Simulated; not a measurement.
**AlGaP2 (zincblende [001] superlattice): the gap up the ladder of methods**

What gap does each level of theory give for AlGaP2 (zincblende [001] superlattice), and in what time?

Main program and level: unnamed code; density functionals, hybrids and G0W0, plane waves, PAW.

## (1) The starting structure

The cell holds 12 atoms: 3 Ga, 6 P and 3 Al. Its edges and angles: a = 3.830 Å, b = 3.830 Å, c = 16.219 Å, α = 90.0°, β = 90.0°, γ = 90.0°. It derives from GaP. Regions: GaP, 6 atoms (3 Ga and 3 P); AlP, 6 atoms (3 Al and 3 P). The structure's axis is c.

The structure was relaxed with LDA. The runs that relaxed it are not among those shown. The default PAW set here is soft_2. Its files were made with PBE.

## (2) LDA on the 6×6×2 mesh

Levels along a band path and on the mesh show where this functional puts the band edges.

This step: DFT, LDA, plane waves, PAW.

File input.yaml:

```yaml
crystal:
  lattice:
    - [3.8303724008, 0.0, 0.0]
    - [0.0, 3.8303724008, 0.0]
    - [0.0, 0.0, 16.2185947148]
  atoms:
    - { symbol: Ga, position: [0.0, 0.0, 0.042932529] }
    - { symbol: P, position: [0.5, 0.0, 0.1256594997] }
    - { symbol: Ga, position: [0.5, 0.5, 0.2083142228] }
    - { symbol: P, position: [0.0, 0.5, 0.2909689459] }
    - { symbol: Ga, position: [0.0, 0.0, 0.3736959166] }
    - { symbol: P, position: [0.5, 0.0, 0.4567228948] }
    - { symbol: Al, position: [0.5, 0.5, 0.5403833102] }
    - { symbol: P, position: [0.0, 0.5, 0.6243133087] }
    - { symbol: Al, position: [0.0, 0.0, 0.7083142228] }
    - { symbol: P, position: [0.5, 0.0, 0.7923151369] }
    - { symbol: Al, position: [0.5, 0.5, 0.8762451354] }
    - { symbol: P, position: [0.0, 0.5, 0.9599055508] }
kpoints:
  mp_grid: { grid: [6, 6, 2] }
  band_path:
    path:
      - [[0.0, 0.0, 0.0], [0.0, 0.5, 0.0], [0.5, 0.5, 0.0], [0.0, 0.0, 0.0], [0.0, 0.0, 0.5], [0.0, 0.5, 0.5], [0.5, 0.5, 0.5], [0.0, 0.0, 0.5]]
      - [[0.0, 0.5, 0.0], [0.0, 0.5, 0.5]]
      - [[0.5, 0.5, 0.0], [0.5, 0.5, 0.5]]
    npoints: 10
hamiltonian:
  xc: lda
scf:
  occupations: { method: fermi_dirac, width: 0.02 }
  n_extra_bands: 8
output:
  eigenvalues: true
  write_density: true
  write_potential: true
  elf: true
  volumetric_format: npy
```

On the command line:

```
> dft run input.yaml --threads 3 --pin off --max-ram 92160MiB --backend cuda --events-out ev --progress --plain --runs-dir out --devices 1 --max-vram 13GiB  # rebuilt from the run's record
```

Numbers of over 12 decimals in the logs are rounded to 6 here.

Log:

```text
scf.n_extra_bands = 8 over 39 filled bands (N_el = 78.0): the run solves 47 bands
GPUs: using 1 of 1 available (devices: 1).
Engine: dft, x86_64-unknown-linux-gnu
Pseudopotentials: kind: paw
Pseudopotential: Ga, paw, valence charge 13, recommended cutoff 420 eV (normal), Ga.paw
Pseudopotential: P, paw, valence charge 5, recommended cutoff 420 eV (normal), P.paw
Pseudopotential: Al, paw, valence charge 3, recommended cutoff 420 eV (normal), Al.paw
Functional definition: SPW92
  exchange = slater_x
  correlation = pw_c
device memory: the entry about to start is reckoned to put 3.1 GiB on a device that reports 36.8 GiB free (of which the cap on the GPU budget leaves the run 13.0 GiB)
GPU FFT provider: cuFFT
GPU libraries: cuBLAS 13.8.2, cuFFT 12.4.0, cuSOLVER 12.3.4
Crystal: 12 atoms, lattice volume = 237.955 Å³
Basis set: ecut = 420 eV, 4647 PW (Γ)
Bands: 47, of which v1, the nominal top of the filled ones, is band 39 counted from 1 (38 counted from 0)
Symmetry: 8 space group operations
Space group: P-4m2 (ITA 115), of the structure as read, at distance tolerance 6.2e-5 Å
k-points: 20 of 72
Non-local potential: Ga, projectors of the file, l = 0: 2, l = 1: 2, l = 2: 3, l = 3: 1
Non-local potential: P, projectors of the file, l = 0: 2, l = 1: 2, l = 2: 2
Non-local potential: Al, projectors of the file, l = 0: 2, l = 1: 2, l = 2: 1
PAW form: soft (Blöchl's): semilocal exchange-correlation on the pseudo side does not see the compensation charge
PAW frozen core: Ga, regenerated for the run's functional, and the local potential with it (the file was generated under x = pbe(κ = 0.804, μ = 0.219515), c = pbe(β = 0.066725))
PAW frozen core: P, regenerated for the run's functional, and the local potential with it (the file was generated under x = pbe(κ = 0.804, μ = 0.219515), c = pbe(β = 0.066725))
PAW frozen core: Al, regenerated for the run's functional, and the local potential with it (the file was generated under x = pbe(κ = 0.804, μ = 0.219515), c = pbe(β = 0.066725))
PAW one-centre angular grid: Ga, 590 points (default); XC on 64 Gauss nodes
PAW one-centre angular grid: P, 110 points (default); XC on 64 Gauss nodes
PAW one-centre angular grid: Al, 110 points (default); XC on 64 Gauss nodes
Initial density: superposition of atomic densities (neutral atoms: chi_scale 0, normalization atom), corrected by the library's trained network
Initial wavefunctions: pseudopotential atomic-orbital guess
GPU buffer pool allocated for 87480 grid points (all kernels)
GPU transforms: local potential and band sums: pruned to the plane-wave sphere, on 25×25×120
Functional: x = slater, c = lda
SCF iter   1: F=—  HF=-17021.406685 eV  |F-HF|=—  |Δ(HF+E_count)|=         —  Δρ=5.65e-3  dr2=7.82e-2  ethr=1.77e-3  ⟨swp⟩=10.7  Hψ=4697  notcnv=0
preconditioner: auto → Resta (q_TF=auto, 2.265 Å⁻¹)  ε∞=4.2  [insulator: Δε(μ)=1.309 eV  Ē_g=11.804 eV  σ=0.020 eV  W_gap=1.00  n_scr=46 (ndim 8)  ℏωp=21.3 eV  f_vac=0.000  D(μ)=0.00/eV (n_scr^D=0)  ε∞_Penn≈4.2]
SCF iter   2: F=—  HF=-17021.388237 eV  |F-HF|=—  |Δ(HF+E_count)|=   1.84e-2  Δρ=2.84e-3  dr2=1.63e-2  ethr=1.00e-4  ⟨swp⟩=2.8  Hψ=1514  notcnv=0  defer=80
SCF iter   3: F=—  HF=-17021.384668 eV  |F-HF|=—  |Δ(HF+E_count)|=   3.57e-3  Δρ=5.94e-4  dr2=1.73e-3  ethr=2.09e-5  ⟨swp⟩=2.8  Hψ=1412  notcnv=0  defer=80
SCF iter   4: F=—  HF=-17021.384487 eV  |F-HF|=—  |Δ(HF+E_count)|=   1.82e-4  Δρ=2.08e-4  dr2=1.33e-4  ethr=2.22e-6  ⟨swp⟩=3.2  Hψ=1893  notcnv=0  defer=80
SCF iter   5: F=—  HF=-17021.384431 eV  |F-HF|=—  |Δ(HF+E_count)|=   5.56e-5  Δρ=6.01e-5  dr2=1.15e-5  ethr=1.71e-7  ⟨swp⟩=2.4  Hψ=1640  notcnv=0  defer=80
SCF iter   6: F=—  HF=-17021.384497 eV  |F-HF|=—  |Δ(HF+E_count)|=   6.64e-5  Δρ=3.53e-5  dr2=2.78e-6  ethr=1.47e-8  ⟨swp⟩=2.0  Hψ=1726  notcnv=0  defer=80
SCF iter   7: F=—  HF=-17021.384496 eV  |F-HF|=—  |Δ(HF+E_count)|=   9.59e-7  Δρ=1.45e-5  dr2=4.19e-7  ethr=3.57e-9  ⟨swp⟩=2.0  Hψ=1568  notcnv=0  defer=80
SCF iter   8: F=-17021.384496 eV  HF=-17021.384496 eV  |F-HF|=2.48e-8  |Δ(HF+E_count)|=   5.37e-8  Δρ=3.43e-6  dr2=3.14e-8  ethr=1.28e-10  ⟨swp⟩=11.6  Hψ=3723  notcnv=0
SCF 1 converged in 8 iterations: F = -17021.384496 eV  dr2 = 3.14e-8
[...]
device memory: the entry about to start is reckoned to put 3.3 GiB on a device that reports 40.5 GiB free (of which the cap on the GPU budget leaves the run 13.0 GiB)
NSCF: frozen V_eff on 93 k-points
SCF converged after 8 iterations
Free energy (F): -17021.384496 eV
Harris-Foulkes:  -17021.384496 eV  (|F-HF|=2.48e-8)
Internal energy: -17021.384496 eV  (E = F + TS)
E sigma→0 (E₀):  -17021.384496 eV
Fermi energy:    6.807333 eV
--- Per-component energies (eV) ---
  E_band       = -190.254406
  E_kinetic    = 846.636142
  E_local      = -11135.880035  (includes V_loc(G=0)·N_el)
  E_nonlocal   = 1526.677637
  E_hartree    = 5254.567953
  E_xc         = -694.607162
  E_vxc        = -632.890836  (∫ρ·V_xc dr)
  E_paw        = -10309.521548  (= ΣΔE_a)
  E_vpaw       = -1303.918746  (= ΣTr[D̂ρ^β])
  E_aug_tail   = -0.000350  (compensation charges beyond the density's cutoff)
  E_ewald      = -2515.313832
  E_core_change = 6.056698  (= ΣΔE_core)
  E_smearing   = -0.000000  (= −TS)
  E_closure    = 0.000000  (closes the sum)
  Σ components = -17021.384496   (vs F -17021.384496, Δ=0.00e0)
--- Band table (eV; the first three rows and the last of 20) ---
  k-point 0: bands = [... 35 lower, 5.2025, 6.1315, 6.1410, 6.1410, 7.4815, 7.8402, 7.9693, 8.1522, ... 4 higher]
  k-point 1: bands = [... 35 lower, 5.6723, 5.6723, 5.9711, 5.9711, 7.4652, 7.7826, 8.1912, 8.2433, ... 4 higher]
  k-point 2: bands = [... 35 lower, 5.3086, 5.4299, 5.6155, 6.0540, 7.9391, 8.5193, 8.5281, 9.0115, ... 4 higher]
  k-point 19: bands = [... 35 lower, 3.3749, 3.4233, 3.4406, 3.4406, 7.8906, 7.8906, 8.2601, 8.2601, ... 4 higher]
```

Run time: 8.3 s. Hardware: 1 × NVIDIA H100 80GB HBM3 (shared by 6 runs) with 3 threads of AMD EPYC 7R13 (Zen 3), shared host; peak memory 1 GiB; 11 s of CPU time.

This step gave:

```
filled bands         : 39
gap                  : 1.324 eV
valence top at       : Γ
conduction bottom at : Z
least direct gap     : 1.341 eV
```

Over mesh and path the gap is 1.324 eV, from k = Γ to k = (0.000, 0.000, 0.500). The least direct gap found is 1.341 eV, at k = Γ.

## (3) LDA+SOC on the 6×6×2 mesh

This run has two-component orbitals with spin-orbit coupling.

This step: DFT, LDA with spin-orbit coupling, plane waves, PAW.

input.yaml, the sections that differ from step 2:

```yaml
kpoints:
  mp_grid: { grid: [6, 6, 2] }
  band_path:
    path:
      - [0.0, 0.0, 0.0]
      - [0.0, 0.5, 0.0]
      - [0.5, 0.5, 0.0]
      - [0.0, 0.0, 0.5]
      - [0.0, 0.5, 0.5]
      - [0.5, 0.5, 0.5]
    npoints: 1
scf:
  occupations: { method: fixed }
  n_extra_bands: 16
magnetization:
  noncollinear: true
  spin_orbit: true
output:
  eigenvalues: true
# crystal, hamiltonian: as in step 2
```

Log:

```text
[...]
GPUs: using 1 of 1 available (devices: 1).
[...]
non-collinear run that drives no moment, with spin-orbit: no starting moment large enough to seed its density (crystal.atoms[].spin), no starting occupations that ask for one, no magnetisation constraint and no magnetic field, so the semilocal B_xc is pinned to zero
[...]
GPU FFT provider: cuFFT
GPU libraries: cuBLAS 13.8.2, cuFFT 12.4.0, cuSOLVER 12.3.4
Crystal: 12 atoms, lattice volume = 237.955 Å³
Basis set: ecut = 420 eV, 4647 PW (Γ)
Bands: 94, of which v1, the nominal top of the filled ones, is band 78 counted from 1 (77 counted from 0)
Symmetry: 8 space group operations + 8 with time reversal
[...]
k-points: 20 of 72
Projection manifold: j_resolved (fully-relativistic pseudo-atomic orbitals)
[...]
GPU buffer pool allocated for 87480 grid points (all kernels)
[...]
site 7: m = (+0.0000, +0.0000, +0.0000) μB, |m| = 0.0000 μB  (R = 0.97 Å)
  site 8: m = (+0.0000, +0.0000, +0.0000) μB, |m| = 0.0000 μB  (R = 0.97 Å)
  site 9: m = (+0.0000, +0.0000, +0.0000) μB, |m| = 0.0000 μB  (R = 0.97 Å)
  site 10: m = (+0.0000, +0.0000, +0.0000) μB, |m| = 0.0000 μB  (R = 0.97 Å)
  site 11: m = (+0.0000, +0.0000, +0.0000) μB, |m| = 0.0000 μB  (R = 0.97 Å)
Free energy (F): -17021.628059 eV
[...]
Internal energy: -17021.628059 eV  (E = F + TS)
E sigma→0 (E₀):  -17021.628059 eV
Fermi energy:    6.166261 eV
[...]
--- Band table (eV; the first three rows and the last of 20) ---
  k-point 0: bands = [... 74 lower, 6.1606, 6.1606, 6.1663, 6.1663, 7.4814, 7.4814, 7.8404, 7.8404, ... 12 higher]
  k-point 1: bands = [... 74 lower, 5.9509, 5.9509, 5.9938, 5.9938, 7.4651, 7.4651, 7.7825, 7.7825, ... 12 higher]
  k-point 2: bands = [... 74 lower, 5.6101, 5.6193, 6.0540, 6.0563, 7.9388, 7.9392, 8.5167, 8.5213, ... 12 higher]
  k-point 19: bands = [... 74 lower, 3.4394, 3.4394, 3.4468, 3.4468, 7.8896, 7.8896, 7.8907, 7.8907, ... 12 higher]
[key lines of the parts left out:]
SCF converged after 9 iterations
Magnetization: |M| = 0.0000 μB,  M = (+0.0000, +0.0000, +0.0000) μB
```

Run time: 12 s. Hardware: 1 × NVIDIA H100 80GB HBM3 (shared by 6 runs) with 3 threads; peak memory 1.1 GiB.

This step gave:

```yaml
gap: 1.299 eV
valence_top_at: Γ
conduction_bottom_at: Z
least_direct_gap: 1.315 eV
```

Over mesh and listed points the gap is 1.299 eV, from k = Γ to k = (0.000, 0.000, 0.500). The least direct gap found is 1.315 eV, at k = Γ. LDA+SOC against LDA: 1.299 − 1.324 = −0.025 eV, with the same mesh, set of files (read in its fully relativistic form for the spin-orbit run) and cutoff, and both edges at the same k points. The spin-orbit run sees mesh and listed points alone, so its gap is an upper bound: the coupling can move an edge off these points, the more so as this crystal has no centre of inversion, and the change over the zone, its sign included where it is small, is not known.

## (4) HSE06 on the 4×4×2 mesh

HSE06 mixes in a quarter of exact exchange at short range.

This step: DFT, HSE06, plane waves, PAW.

input.yaml: that of step 3 with these lines changed.

```diff
@@ -19,3 +19,3 @@
 kpoints:
-  mp_grid: { grid: [6, 6, 2] }
+  mp_grid: { grid: [4, 4, 2] }
   band_path:
@@ -30,9 +30,6 @@
 hamiltonian:
-  xc: lda
+  xc: hse06
 scf:
   occupations: { method: fixed }
-  n_extra_bands: 16
-magnetization:
-  noncollinear: true
-  spin_orbit: true
+  n_extra_bands: 8
 output:
```

Log:

```text
[...]
GPUs: using 1 of 1 available (devices: 1).
[...]
davidson cushion auto → on  (no smearing: the cushion is to keep the highest requested band from converging to the state above it; pin scf.eigensolver.cushion to override)
[...]
GPU FFT provider: cuFFT
GPU libraries: cuBLAS 13.8.2, cuFFT 12.4.0, cuSOLVER 12.3.4
Crystal: 12 atoms, lattice volume = 237.955 Å³
Basis set: ecut = 420 eV, 4647 PW (Γ)
[...]
E sigma→0 (E₀):  -17507.883246 eV
Fermi energy:    5.910809 eV
[...]
--- Band table (eV; the first three rows and the last of 12) ---
  k-point 0: bands = [... 35 lower, 4.8993, 5.8989, 5.8989, 5.9108, 8.0524, 8.4954, 8.6064, 8.8200, ... 4 higher]
  k-point 1: bands = [... 35 lower, 5.4007, 5.4162, 5.7264, 5.7264, 8.0548, 8.3800, 8.8743, 8.9230, ... 4 higher]
  k-point 2: bands = [... 35 lower, 5.0092, 5.1918, 5.2162, 5.6628, 8.8848, 9.3728, 9.4925, 9.5490, ... 4 higher]
  k-point 11: bands = [... 35 lower, 2.9392, 2.9447, 2.9904, 2.9904, 8.4621, 8.4621, 8.8463, 8.8463, ... 4 higher]
[key lines of the parts left out:]
Free energy (F): -17507.883246 eV
```

Elapsed: 39 s, on 1 × NVIDIA H100 80GB HBM3 (shared by 6 runs) with 3 threads; peak memory 1.7 GiB; 70 s of CPU time.

This step gave:

* gap: 2.142 eV
* valence top at: Γ
* conduction bottom at: Γ
* least direct gap: 2.142 eV
* exact-exchange fraction: 0.25

Over mesh and listed points the gap is 2.142 eV, direct, at k = Γ. HSE06 against LDA: 2.142 − 1.324 = +0.818 eV. The runs also differ in mesh (6×6×2 and 4×4×2), and the conduction bottom lies at another k point, so how much of this comes from the functional alone is not known.

## (5) G0W0@LDA, 4×4×2 mesh, 710 empty bands, screening to 120 eV

G0W0 replaces the xc potential by a self-energy built once from the orbitals of the start. Levels are corrected in the window of bands that the input names, at points of the mesh.

This step: G0W0 on LDA, plane waves, PAW.

input.yaml: that of step 4 with these lines changed.

```diff
@@ -20,17 +20,11 @@
   mp_grid: { grid: [4, 4, 2] }
-  band_path:
-    path:
-      - [0.0, 0.0, 0.0]
-      - [0.0, 0.5, 0.0]
-      - [0.5, 0.5, 0.0]
-      - [0.0, 0.0, 0.5]
-      - [0.0, 0.5, 0.5]
-      - [0.5, 0.5, 0.5]
-    npoints: 1
 hamiltonian:
-  xc: hse06
+  xc: lda
 scf:
   occupations: { method: fixed }
-  n_extra_bands: 8
-output:
-  eigenvalues: true
+gw:
+  n_empty_bands: 710
+  ecut_chi: 120.0
+  qp_bands: [v4, c4]
+  qp_kpoints: band_edges
+  screening: { model: contour_deformation }
```

Log:

```text
GPUs: using 1 of 1 available (devices: 1).
[...]
GPU FFT provider: cuFFT
GPU libraries: cuBLAS 13.8.2, cuFFT 12.4.0, cuSOLVER 12.3.4
Crystal: 12 atoms, lattice volume = 237.955 Å³
Basis set: ecut = 420 eV, 4647 PW (Γ)
Bands: 51, of which v1, the nominal top of the filled ones, is band 39 counted from 1 (38 counted from 0)
[... 1 set-up line as in the run before ...]
[...]
k-points: 12 of 32
[...]
0    43      8.1533    -6.8761    -3.9942   -11.2739  0.7844     8.5587     8.5569  root
[...]
11    40      7.8915    -6.0017    -3.8127   -10.0822  0.7865     8.1600     8.1592  root
    11    41      7.8915    -6.0017    -3.8127   -10.0822  0.7865     8.1600     8.1592  root
    11    42      8.2650    -6.9745    -3.8450   -11.0848  0.7890     8.5310     8.5303  root
    11    43      8.2650    -6.9745    -3.8450   -11.0848  0.7890     8.5310     8.5303  root
[key lines of the parts left out:]
SCF converged after 8 iterations
Free energy (F): -17021.157969 eV
Fermi energy:    6.155881 eV
```

Wall time 56 s (1 × NVIDIA H100 80GB HBM3 (shared by 6 runs) with 3 threads); peak memory 2.9 GiB; 90 s of CPU time.

Numbers from this step:

```
bands summed                                    : 749
RPA ε∞ on this mesh (eigenvalues)               : 9.138, 11.56, 11.56
plane waves in the screening matrix             : 713
G0W0 gap over the corrected points              : 2.009 eV
k of the valence top                            : 0, 0, 0
k of the conduction bottom                      : 0, 0, 0
starting gap on the mesh                        : 1.309 eV
Z at the valence top                            : 0.7666
Z at the conduction bottom                      : 0.7886
least direct G0W0 gap over the corrected points : 2.009 eV
```

Over 7 of 12 irreducible mesh points the G0W0 gap is 2.009 eV, direct, at k = Γ. The LDA gap of this run on the mesh is 1.309 eV. Other states bound it: the two that bound the G0W0 gap lie 1.340 eV apart in LDA, so state for state the correction is 2.009 − 1.340 = +0.669 eV, while gap against gap it is 2.009 − 1.309 = +0.700 eV.

## (6) All levels together

Each gap is the least one over the points named; times are wall times on shared hosts, not benchmarks. A G0W0 time includes the run's own self-consistent start. Runs with listed points see these and the mesh alone, so an edge that moves elsewhere is missed. Rows marked * are further runs, not shown as steps, whose inputs differ from the G0W0 step on the same start in the columns given; solver thresholds can differ too.

```
    level   mesh       files, cutoff  bands summed, screening                           points  gap (eV)  valence top      conduction bottom  least direct gap (eV)   time
      LDA  6×6×2  soft_2 PAW, 420 eV                        -                    mesh and path     1.324            Γ  (0.000, 0.000, 0.500)                  1.341  8.3 s
  LDA+SOC  6×6×2  soft_2 PAW, 420 eV                        -           mesh and listed points     1.299            Γ  (0.000, 0.000, 0.500)                  1.315   12 s
    HSE06  4×4×2  soft_2 PAW, 420 eV                        -           mesh and listed points     2.142            Γ                      Γ                  2.142   39 s
G0W0@LDA*  4×4×2  soft_2 PAW, 420 eV               218, 48 eV  7 of 12 irreducible mesh points     1.758            Γ                      Γ                  1.758   30 s
 G0W0@LDA  4×4×2  soft_2 PAW, 420 eV              749, 120 eV  7 of 12 irreducible mesh points     2.009            Γ                      Γ                  2.009   56 s
```

## (7) Results

| Property | Result |
| --- | --- |
| LDA, over mesh and path | 1.324 eV |
| LDA+SOC, over mesh and listed points | 1.299 eV |
| HSE06, over mesh and listed points | 2.142 eV |
| G0W0@LDA (749 bands, 4×4×2), over 7 of 12 irreducible mesh points | 2.009 eV |
| known limits | finite bands, screening cutoff and k mesh; no spin-orbit coupling in G0W0; d shells not analysed |

The rows run from 1.299 eV (LDA+SOC) to 2.142 eV (HSE06). They differ in mesh, bands and screening cutoff of G0W0 and the points over which the gap was sought as well as in level, so only pairs that share these are like for like. LDA+SOC against LDA: 1.299 − 1.324 = −0.025 eV, with the same mesh, set of files (read in its fully relativistic form for the spin-orbit run) and cutoff, and both edges at the same k points. The spin-orbit run sees mesh and listed points alone, so its gap is an upper bound: the coupling can move an edge off these points, the more so as this crystal has no centre of inversion, and the change over the zone, its sign included where it is small, is not known. G0W0@LDA (749 bands, 4×4×2) moves the gap of its own start on the mesh by 2.009 − 1.309 = +0.700 eV, with other states at the edges (they lie 1.340 eV apart at the start). Both edges that LDA shows over mesh and path lie at k points where levels were corrected. G0W0 has the conduction bottom at another k point than that. Levels at other points were not corrected, so a lower G0W0 gap elsewhere in the zone is not ruled out. What spin-orbit coupling does to the G0W0 levels was not computed, so no sum with the G0W0 gap is formed. For G0W0@LDA: from 218 bands and 48 eV to 749 bands and 120 eV the gap moves by 2.009 − 1.758 = +0.251 eV; bands and screening cutoff rise together, so their parts are not told apart. Two runs can't test a law of convergence, so the limit is not known. The G0W0 runs are scalar-relativistic. One-shot GW is known to converge slowly in bands for compounds with shallow d shells. The cell holds Ga; the filling of the d shell and its place against the gap were not analysed here. No pair of G0W0 runs that differ in the mesh alone is shown (4×4×2 is a supercell whose nearest images lie 15 Å apart), so the error from the mesh is not known here. G0W0 is shown with one set of atomic data (soft_2 PAW), so the error from the files is not known here.

[Paths, hosts, dates, memory and timing lines, banners, echoed tables and standing remarks are left out of the program output.]

[Logs are printed without paths, hosts, clocks, repeated set-up lines and the standing remarks that a program may print on its own settings, such as how far it seeks lower states.]

[Runs of the session that timed out or met a known fault of the program may be left out.]

[Cells called generated may have been cut or substituted from an entry of the Crystallography Open Database or the Materials Project.]

[Hosts, paths, dates, database ids (printed as entryN), source tags and the programs' standing remarks are cut or masked in the printed files.]

[Where an RPA ε∞ is given, it is that of the G0W0 mesh and is not shown converged in it. Names of k-points follow the symmetry that the program found, which can be lower than the space group named. Band edges on a path are those of the sampled points; other points can move an edge, and change direct to indirect where valleys lie close.]

[Hybrid gaps are those of their k-mesh and are not shown converged in it.]
